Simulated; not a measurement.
## Dielectric response of AlP (110) films

Wanted: ε of zincblende AlP (110) by finite fields on slabs, and the band edges against the vacuum where run.

Program: an electronic-structure code. Level of theory: plane-wave DFT, PBE, built-in PAW, in the first sound run; inputs show where later runs differ. Results are calculated unless marked as measured.

## Step 1: Set-up

The cell holds 10 atoms: 5 Al and 5 P. Cell: a = 3.861 Å, b = 5.460 Å, c = 25.722 Å, α = 90.0°, β = 90.0°, γ = 90.0°. It derives from AlP (zincblende AlP). Vacuum lies along c.

## Step 2: Relaxation, 10 atoms, units 5

The structure is relaxed first, because levels and dipoles at a surface follow the positions of the outer atoms.

File input.yaml:

```yaml
crystal:
  lattice:
    - [3.86080303, 0.0, 0.0]
    - [0.0, 5.46, 0.0]
    - [0.0, 0.0, 25.7216060506]
  atoms:
    - { symbol: Al, position: [0.5, 0.5, 0.3499003904] }
    - { symbol: P, position: [0.0, 0.75, 0.3499003904] }
    - { symbol: Al, position: [0.0, 0.0, 0.4249501952] }
    - { symbol: P, position: [0.5, 0.25, 0.4249501952] }
    - { symbol: Al, position: [0.5, 0.5, 0.5] }
    - { symbol: P, position: [0.0, 0.75, 0.5] }
    - { symbol: Al, position: [0.0, 0.0, 0.5750498048] }
    - { symbol: P, position: [0.5, 0.25, 0.5750498048] }
    - { symbol: Al, position: [0.5, 0.5, 0.6500996096] }
    - { symbol: P, position: [0.0, 0.75, 0.6500996096] }
kpoints:
  mp_grid: { grid: [8, 6, 1] }
hamiltonian:
  xc: pbe
scf:
  occupations: { method: fixed }
  convergence: { dr2_threshold: 1.0e-09 }
efield:
  axis: 3
  dipole_correction: true
  ramp_position: 0.97
  ramp_width: 0.06
relax:
  f_tol: 0.003
  max_steps: 100
output:
  write_potential: true
  write_density: true
  volumetric_format: npy
```

Run with:

```sh
$ dft run input.yaml --threads 8 --pin off --max-ram 16384MiB --backend cpu --events-out ev --progress --plain --runs-dir out
```

Numbers of over 12 decimals in the logs are rounded to 6 here.

Output:

```text
Engine: dft, aarch64-unknown-linux-gnu
Pseudopotentials: kind: paw
Pseudopotential: Al, paw, valence charge 3, recommended cutoff 420 eV (normal), Al.paw
Pseudopotential: P, paw, valence charge 5, recommended cutoff 420 eV (normal), P.paw
Functional definition: PBE
  parameter kappa = 0.804
  parameter beta = 0.066725
  exchange = pbe_x(kappa = kappa, mu = beta*pi^2/3)
  correlation = pbe_c(beta = beta)
Crystal: 10 atoms, lattice volume = 542.211 Å³
Basis set: ecut = 420 eV, 10639 PW (Γ), exchange–correlation on 54×80×360 points (8 copies of the dense FFT grid, shifted against one another)
Bands: 30, of which v1, the nominal top of the filled ones, is band 20 counted from 1 (19 counted from 0)
Symmetry: 2 space group operations
k-points: 20 of 48 (time reversal used)
Non-local potential: Al, projectors of the file, l = 0: 2, l = 1: 2, l = 2: 1
Non-local potential: P, projectors of the file, l = 0: 2, l = 1: 2, l = 2: 2
PAW form: soft (Blöchl's): semilocal exchange-correlation on the pseudo side does not see the compensation charge
PAW one-centre angular grid: Al, 110 points (default); XC on 64 Gauss nodes
PAW one-centre angular grid: P, 110 points (default); XC on 64 Gauss nodes
Initial density: superposition of atomic densities (neutral atoms: chi_scale 0, normalization atom), corrected by the library's trained network
Initial wavefunctions: pseudopotential atomic-orbital guess
Functional: x = pbe(κ = 0.804, μ = 0.219515), c = pbe(β = 0.066725)
SCF iter   1: F=—  HF=-6468.433266 eV  |F-HF|=—  |Δ(HF+E_count)|=         —  Δρ=1.51e-3  dr2=2.54e-2  ethr=1.77e-3  p=-0.000 e·Å  D=-7.81e-16 V/Å  ΔV_dip=0.00 eV  dr2_dipole=4.72e-9  V_vac-E_F(+/−)=4.77/4.77 eV  ⟨swp⟩=5.3  Hψ=3013  notcnv=0  defer=160
efield: sawtooth ramp at fractional position 0.9700 (set: `efield.ramp_position`, or a place that a band, a saddle search or an elastic batch's reference lends), width 0.0600; the density the first Hamiltonian is built on has a dipole p = -0.000 e·Å; the dipole correction subtracts the counter field D = -7.81e-16 V/Å, which shifts the + side's vacuum level by +0.00 eV against the − side's; the planar-averaged density in the ramp window peaks in size at 2.5e-6 e/Å³
preconditioner: auto → Resta (q_TF=auto, 1.767 Å⁻¹)  ε∞=2.7  [insulator: Δε(μ)=0.682 eV  Ē_g=7.827 eV  n_scr=46 (ndim 8)  ℏωp=10.1 eV  f_vac=0.535  ε∞_Penn≈2.7  vacuum switching on, ρ_ref=4.4e-3 e/Å³]
SCF iter   2: F=—  HF=-6468.433302 eV  |F-HF|=—  |Δ(HF+E_count)|=   3.64e-5  Δρ=7.50e-4  dr2=4.81e-3  ethr=6.34e-5  p=0.000 e·Å  D=1.02e-5 V/Å  ΔV_dip=-0.00 eV  dr2_dipole=3.29e-8  V_vac-E_F(+/−)=4.75/4.75 eV  ⟨swp⟩=2.6  Hψ=1133  notcnv=0  defer=160  κ⁻¹=1.0e0(r=1)
density mixer auto → broyden: gapped, with many states about μ (density of states about μ 0.43 of a free-electron gas's, 46 screened modes)
SCF iter   3: F=—  HF=-6468.434350 eV  |F-HF|=—  |Δ(HF+E_count)|=   1.05e-3  Δρ=3.59e-4  dr2=1.28e-3  ethr=1.20e-5  p=-0.000 e·Å  D=-2.13e-5 V/Å  ΔV_dip=0.00 eV  dr2_dipole=6.81e-8  V_vac-E_F(+/−)=4.74/4.74 eV  ⟨swp⟩=3.1  Hψ=801  notcnv=0  defer=160  κ⁻¹=2.1e-1(r=2)
SCF iter   4: F=—  HF=-6468.434712 eV  |F-HF|=—  |Δ(HF+E_count)|=   3.62e-4  Δρ=1.48e-4  dr2=1.68e-4  ethr=3.20e-6  p=0.000 e·Å  D=1.65e-5 V/Å  ΔV_dip=-0.00 eV  dr2_dipole=5.08e-8  V_vac-E_F(+/−)=4.75/4.75 eV  ⟨swp⟩=2.3  Hψ=764  notcnv=0  defer=160  κ⁻¹=2.1e-2(r=3)
SCF iter   5: F=—  HF=-6468.434820 eV  |F-HF|=—  |Δ(HF+E_count)|=   1.08e-4  Δρ=4.16e-5  dr2=1.03e-5  ethr=4.21e-7  p=-0.000 e·Å  D=-2.66e-5 V/Å  ΔV_dip=0.00 eV  dr2_dipole=1.20e-7  V_vac-E_F(+/−)=4.75/4.75 eV  ⟨swp⟩=2.1  Hψ=865  notcnv=0  defer=160  κ⁻¹=1.2e-3(r=4)
SCF iter   6: F=—  HF=-6468.434828 eV  |F-HF|=—  |Δ(HF+E_count)|=   7.98e-6  Δρ=1.52e-5  dr2=1.97e-6  ethr=2.57e-8  p=0.000 e·Å  D=5.06e-5 V/Å  ΔV_dip=-0.00 eV  dr2_dipole=4.56e-7  V_vac-E_F(+/−)=4.75/4.75 eV  ⟨swp⟩=2.0  Hψ=880  notcnv=0  defer=160  κ⁻¹=3.0e-4(r=5)
SCF iter   7: F=—  HF=-6468.434751 eV  |F-HF|=—  |Δ(HF+E_count)|=   7.74e-5  Δρ=8.79e-6  dr2=5.77e-7  ethr=4.93e-9  p=-0.000 e·Å  D=-2.43e-5 V/Å  ΔV_dip=0.00 eV  dr2_dipole=1.03e-7  V_vac-E_F(+/−)=4.75/4.75 eV  ⟨swp⟩=2.5  Hψ=848  notcnv=0  defer=160  κ⁻¹=4.5e-5(r=6)
SCF iter   8: F=—  HF=-6468.434751 eV  |F-HF|=—  |Δ(HF+E_count)|=   7.45e-7  Δρ=2.24e-6  dr2=3.21e-8  ethr=1.44e-9  p=0.000 e·Å  D=1.53e-6 V/Å  ΔV_dip=-0.00 eV  dr2_dipole=4.55e-10  V_vac-E_F(+/−)=4.75/4.75 eV  ⟨swp⟩=2.0  Hψ=812  notcnv=0  defer=160  κ⁻¹=4.0e-6(r=7)
SCF iter   9: F=—  HF=-6468.434752 eV  |F-HF|=—  |Δ(HF+E_count)|=   5.36e-8  Δρ=7.10e-7  dr2=2.87e-9  ethr=8.02e-11  p=-0.000 e·Å  D=-1.29e-7 V/Å  ΔV_dip=0.00 eV  dr2_dipole=3.96e-12  V_vac-E_F(+/−)=4.75/4.75 eV  ⟨swp⟩=2.1  Hψ=936  notcnv=0  defer=160  κ⁻¹=2.3e-7(r=8)
SCF iter  10: F=-6468.434752 eV  HF=-6468.434752 eV  |F-HF|=6.13e-10  |Δ(HF+E_count)|=   4.26e-9  Δρ=2.25e-7  dr2=2.97e-10  ethr=2.50e-12  p=0.000 e·Å  D=5.67e-8 V/Å  ΔV_dip=-0.00 eV  dr2_dipole=1.12e-12  V_vac-E_F(+/−)=4.75/4.75 eV  ⟨swp⟩=9.4  Hψ=3572  notcnv=0
SCF 1 converged in 10 iterations: F = -6468.434752 eV  dr2 = 2.97e-10
  greatest PAW one-centre occupation: 0.788 electrons in one spin orbital (limit 2), on the P atom at site 9 (counted from 0), in its partial waves of l = 0
relax step   1: F+E_penalty+E_count = -6468.43475151 eV  Δ(F+E_penalty+E_count) = +0.000e0 eV  max|allowed force component| = 1.404e0 eV/Å  Δτ_max = 0.0000 Å  (10 SCF iters, accepted)
Initial density: handed on by an earlier stage of this run
Initial wavefunctions: those handed on with the density
iter 1 solved again at ethr=3.30e-4 eV; its pass at ethr=3.10e-3 eV (dr2=1.32e-1 eV) is discarded
SCF iter   1: F=—  HF=-6469.401749 eV  |F-HF|=—  |Δ(HF+E_count)|=         —  Δρ=3.81e-3  dr2=1.31e-1  ethr=3.30e-4  p=0.000 e·Å  D=5.67e-8 V/Å  ΔV_dip=-0.00 eV  dr2_dipole=2.31e-11  V_vac-E_F(+/−)=5.09/5.09 eV  ⟨swp⟩=1.0  Hψ=3082  notcnv=0  defer=153
efield: sawtooth ramp at fractional position 0.9700 (set: `efield.ramp_position`, or a place that a band, a saddle search or an elastic batch's reference lends), width 0.0600; the density the first Hamiltonian is built on has a dipole p = 0.000 e·Å; the dipole correction subtracts the counter field D = 5.67e-8 V/Å, which shifts the + side's vacuum level by -0.00 eV against the − side's; the planar-averaged density in the ramp window peaks in size at 8.1e-8 e/Å³
preconditioner: auto → Resta (q_TF=auto, 1.767 Å⁻¹)  ε∞=2.6  [insulator: Δε(μ)=1.408 eV  Ē_g=7.927 eV  n_scr=46 (ndim 8)  ℏωp=10.1 eV  f_vac=0.545  ε∞_Penn≈2.6  vacuum switching on, ρ_ref=4.6e-3 e/Å³]
[...]
SCF iter  11: F=-6469.783739 eV  HF=-6469.783739 eV  |F-HF|=7.37e-11  |Δ(HF+E_count)|=   1.12e-9  Δρ=1.03e-7  dr2=8.73e-11  ethr=2.50e-12  p=0.000 e·Å  D=4.26e-8 V/Å  ΔV_dip=-0.00 eV  dr2_dipole=3.53e-13  V_vac-E_F(+/−)=5.61/5.61 eV  ⟨swp⟩=8.6  Hψ=3343  notcnv=0
SCF 3 converged in 11 iterations: F = -6469.783739 eV  dr2 = 8.73e-11
  greatest PAW one-centre occupation: 0.799 electrons in one spin orbital (limit 2), on the P atom at site 1 (counted from 0), in its partial waves of l = 0
relax step   3: F+E_penalty+E_count = -6469.78373871 eV  Δ(F+E_penalty+E_count) = -3.883e-1 eV  max|allowed force component| = 2.637e-1 eV/Å  Δτ_max = 0.1980 Å  (11 SCF iters, accepted)
[...]
relax step   4: F+E_penalty+E_count = -6469.82330228 eV  Δ(F+E_penalty+E_count) = -3.956e-2 eV  max|allowed force component| = 5.280e-2 eV/Å  Δτ_max = 0.0950 Å  (10 SCF iters, accepted)
[...]
relax step   5: F+E_penalty+E_count = -6469.82418600 eV  Δ(F+E_penalty+E_count) = -8.837e-4 eV  max|allowed force component| = 1.217e-2 eV/Å  Δτ_max = 0.0080 Å  (7 SCF iters, accepted)
[...]
relax step   6: F+E_penalty+E_count = -6469.82423127 eV  Δ(F+E_penalty+E_count) = -4.526e-5 eV  max|allowed force component| = 4.493e-3 eV/Å  Δτ_max = 0.0026 Å  (7 SCF iters, accepted)
SCF iter   1: F=—  HF=-6469.824317 eV  |F-HF|=—  |Δ(HF+E_count)|=         —  Δρ=1.28e-5  dr2=1.67e-6  ethr=2.31e-8  p=-0.000 e·Å  D=-8.02e-7 V/Å  ΔV_dip=0.00 eV  dr2_dipole=1.19e-10  V_vac-E_F(+/−)=5.65/5.65 eV  ⟨swp⟩=2.0  Hψ=1320  notcnv=0  defer=152
efield: sawtooth ramp at fractional position 0.9700 (set: `efield.ramp_position`, or a place that a band, a saddle search or an elastic batch's reference lends), width 0.0600; the density the first Hamiltonian is built on has a dipole p = -0.000 e·Å; the dipole correction subtracts the counter field D = -8.02e-7 V/Å, which shifts the + side's vacuum level by +0.00 eV against the − side's; the planar-averaged density in the ramp window peaks in size at 3.2e-8 e/Å³
preconditioner: auto → Resta (q_TF=auto, 1.767 Å⁻¹)  ε∞=2.6  [insulator: Δε(μ)=0.988 eV  Ē_g=7.992 eV  n_scr=46 (ndim 8)  ℏωp=10.1 eV  f_vac=0.547  ε∞_Penn≈2.6  vacuum switching on, ρ_ref=4.6e-3 e/Å³]
SCF iter   2: F=—  HF=-6469.824233 eV  |F-HF|=—  |Δ(HF+E_count)|=   8.38e-5  Δρ=5.36e-6  dr2=2.79e-7  ethr=4.16e-9  p=0.000 e·Å  D=9.73e-7 V/Å  ΔV_dip=-0.00 eV  dr2_dipole=8.25e-11  V_vac-E_F(+/−)=5.65/5.65 eV  ⟨swp⟩=2.8  Hψ=1049  notcnv=0  defer=145  κ⁻¹=1.0e0(r=1)
density mixer auto → broyden: gapped, where msr1 would fit the directions that read negative (density of states about μ 0.15 of a free-electron gas's, 46 screened modes)
SCF iter   3: F=—  HF=-6469.824233 eV  |F-HF|=—  |Δ(HF+E_count)|=   2.87e-8  Δρ=3.55e-6  dr2=6.45e-8  ethr=6.97e-10  p=-0.000 e·Å  D=-3.61e-7 V/Å  ΔV_dip=0.00 eV  dr2_dipole=3.66e-11  V_vac-E_F(+/−)=5.65/5.65 eV  ⟨swp⟩=2.0  Hψ=678  notcnv=0  defer=145  κ⁻¹=7.5e-2(r=2)
SCF iter   4: F=—  HF=-6469.824233 eV  |F-HF|=—  |Δ(HF+E_count)|=   1.65e-9  Δρ=1.10e-6  dr2=7.00e-9  ethr=1.61e-10  p=0.000 e·Å  D=6.81e-7 V/Å  ΔV_dip=-0.00 eV  dr2_dipole=3.46e-11  V_vac-E_F(+/−)=5.65/5.65 eV  ⟨swp⟩=2.1  Hψ=899  notcnv=0  defer=145  κ⁻¹=7.2e-3(r=3)
SCF iter   5: F=-6469.824233 eV  HF=-6469.824233 eV  |F-HF|=6.46e-11  |Δ(HF+E_count)|=  7.81e-10  Δρ=2.22e-7  dr2=4.56e-10  ethr=2.50e-12  p=-0.000 e·Å  D=-5.70e-7 V/Å  ΔV_dip=0.00 eV  dr2_dipole=7.02e-11  V_vac-E_F(+/−)=5.65/5.65 eV  ⟨swp⟩=7.5  Hψ=3782  notcnv=0
SCF 7 converged in 5 iterations: F = -6469.824233 eV  dr2 = 4.56e-10
relax step   7: F+E_penalty+E_count = -6469.82423269 eV  Δ(F+E_penalty+E_count) = -1.418e-6 eV  max|allowed force component| = 4.357e-4 eV/Å  Δτ_max = 0.0004 Å  (5 SCF iters, accepted)
NSCF: frozen V_eff on 20 k-points
the band table was solved once a step of the walk had ended and its energy, with any forces and stress, was formed, with the checks that follow a solve (4734 applications of the Hamiltonian). They found nothing against the state; the energy, forces and stress were not computed again (output.eigenvalues in the input reference)
WARN: The output density's exchange-correlation potential varies sharply where the density is thin. Do not read a vacuum level from v_tot or v_xc, or from such a field of the output density. On a cell that repeats whose density bears no net charge and no dipole along the vacuum's axis use v_es (v_loc + v_h of the components); under efield.dipole_correction with no amplitude use v_es + v_field, which holds any externa [...]
SCF converged after 5 iterations
Stability not checked: this state was not tested for a lower state beside it, because the mixer in use, unlike msr1, does not test its closes by its own steps (another_mixer; see scf.mixing.algorithm and scf.lower_state_search)
Free energy (F): -6469.824233 eV
Harris-Foulkes:  -6469.824233 eV  (|F-HF|=6.46e-11)
Internal energy: -6469.824233 eV  (E = F + TS)
E sigma→0 (E₀):  -6469.824233 eV
Fermi energy:    -1.615768 eV
Dipole field:    D = 0.000006 V/Å  (p = 0.000019 e·Å, saw-weighted, corrected)
Work function:   Φ+ = 5.6491 eV   Φ− = 5.6492 eV
Levels:          The Fermi level and band energies are counted from a zero that moves with the ramp; work functions are not
--- Per-component energies (eV) ---
  E_band       = -232.700062
  E_kinetic    = 460.949926
  E_local      = -11851.189340  (includes V_loc(G=0)·N_el)
  E_nonlocal   = 222.998853
  E_hartree    = 5717.766505
  E_xc         = -503.399330
  E_vxc        = -444.477115  (∫ρ·V_xc dr)
  E_paw        = -5184.128753  (= ΣΔE_a)
  E_vpaw       = -56.515084  (= ΣTr[D̂ρ^β])
  E_aug_tail   = 0.000005  (compensation charges beyond the density's cutoff)
  E_efield     = 0.000000  (sawtooth field / dipole correction)
  E_vefield    = 0.000000  (∫n·V_field dr)
  E_ewald      = 4667.177901
  E_smearing   = -0.000000  (= −TS)
  E_closure    = 0.000000  (closes the sum)
  Σ components = -6469.824233   (vs F -6469.824233, Δ=0.00e0)
--- Forces (eV/Å), atoms counted from 1 ---
  atom   1  Al     0.00000000     0.00008321    -0.00003288
  atom   2  P      0.00000000     0.00012274     0.00005486
  atom   3  Al     0.00000000    -0.00001103     0.00001468
  atom   4  P      0.00000000     0.00006809     0.00025544
  atom   5  Al     0.00000000    -0.00043522    -0.00000190
  atom   6  P      0.00000000    -0.00008480     0.00000072
  atom   7  Al     0.00000000    -0.00001148    -0.00001809
  atom   8  P      0.00000000     0.00006854    -0.00025554
  atom   9  Al     0.00000000     0.00008248     0.00003046
  atom  10  P      0.00000000     0.00012264    -0.00005585
  max |Σ_I F_I| component: 8.10e-6 eV/Å
--- Band table (eV; the first three rows and the last of 20) ---
  k-point 0: bands = [... 16 lower, -2.0080, -1.8928, -1.8866, -1.6158, 0.1677, 0.8726, 0.8778, 1.5270, ... 6 higher]
  k-point 1: bands = [... 16 lower, -2.1288, -1.9737, -1.8521, -1.7996, 0.3062, 0.9857, 1.1249, 1.5888, ... 6 higher]
  k-point 2: bands = [... 16 lower, -2.2108, -2.1897, -2.1416, -1.8401, 0.6557, 1.1512, 1.3020, 1.5096, ... 6 higher]
  k-point 19: bands = [... 16 lower, -2.9327, -2.6909, -2.0368, -1.8881, 0.3828, 1.0717, 1.7765, 2.1205, ... 6 higher]
--- Relaxed structure (7 steps of the walk, 7 accepted, 0 SCFs on fresh bases) ---
  F+E_penalty+E_count = -6469.82423269 eV   max|allowed force component| = 4.357e-4 eV/Å
  atoms:
    - { symbol: Al, position: [0.5, 0.553672, 0.365134] }
    - { symbol: P, position: [0.0, 0.759540, 0.340475] }
    - { symbol: Al, position: [0.0, -0.025342, 0.420914] }
    - { symbol: P, position: [0.5, 0.228223, 0.424178] }
    - { symbol: Al, position: [0.5, 0.480484, 0.500000] }
    - { symbol: P, position: [0.0, 0.737331, 0.500000] }
    - { symbol: Al, position: [0.0, -0.025342, 0.579086] }
    - { symbol: P, position: [0.5, 0.228223, 0.575822] }
    - { symbol: Al, position: [0.5, 0.553672, 0.634866] }
    - { symbol: P, position: [0.0, 0.759540, 0.659525] }
```

Run time: 27 s. Hardware: 8 threads of Arm Neoverse V1, shared host; peak memory 1.2 GiB.

The steps of the relaxation:

```tsv
step	energy less that of the first step (eV)	largest force component (eV/Å)
1	0.0000	1.4039
2	-0.9607	0.8976
3	-1.3490	0.2637
4	-1.3885	0.0528
5	-1.3894	0.0122
6	-1.3895	0.0045
7	-1.3895	0.0004
```

The run keeps the 2 symmetry operations that it works with, so distortions that break them were not tested.

The atoms that moved most (Å):

```tsv
atom	dx	dy	dz	length
Al9	0.000	0.293	-0.392	0.489
Al1	0.000	0.293	0.392	0.489
P10	0.000	0.052	0.242	0.248
P2	0.000	0.052	-0.242	0.248
Al3	0.000	-0.138	-0.104	0.173
Al7	0.000	-0.138	0.104	0.173
P4	0.000	-0.119	-0.020	0.121
P8	0.000	-0.119	0.020	0.121
```

This step gave:

```
gap on the k-mesh             : 0.9875 eV
dipole along the normal       : 1.88e-5 e·Å
ionisation energy, upper face : 5.649 eV
electron affinity, upper face : 4.662 eV
```

Running mean over 1.93 Å of the planar mean; the ramp of the sawtooth is left out. The electron's electrostatic potential energy less the highest filled level by z:

```tsv
z (Å)	electron's electrostatic potential energy less the highest filled level (eV)
3.5	5.65
4.0	5.65
4.5	5.65
5.0	5.65
5.5	5.64
6.0	5.62
6.5	5.53
7.0	5.18
7.5	3.88
8.0	1.44
8.5	-0.730
9.0	-2.04
9.5	-2.70
10.0	-3.05
10.5	-3.48
11.0	-3.24
11.5	-2.80
12.0	-2.64
12.5	-2.66
13.0	-2.69
13.5	-2.63
14.0	-2.70
14.5	-3.01
15.0	-3.49
15.5	-3.25
16.0	-2.86
16.5	-2.41
17.0	-1.39
17.5	0.357
18.0	2.89
18.5	4.77
19.0	5.43
19.5	5.60
20.0	5.64
20.5	5.65
21.0	5.65
21.5	5.65
22.0	5.65
22.5	5.65
```

The relaxation took 7 steps and lowered the energy by 1.4 eV; the largest force on the free atoms ends at 4.4e-4 eV/Å.

The gap is 0.99 eV, with the valence edge 5.65 eV and the conduction edge 4.66 eV under the upper vacuum level.

[end of part 1 of 7]

[Logs are printed without paths, hosts, clocks, repeated set-up lines and the standing remarks that a program may print on its own settings, such as how far it seeks lower states.]

[Hosts, paths, dates, database ids (printed as entryN), source tags and the programs' standing remarks are cut or masked in the printed files.]

[Maps of the electrostatic potential energy from the program leave out the sawtooth potential of an applied field or a dipole correction, so their vacuum need not be flat; planar profiles and work functions include it.]
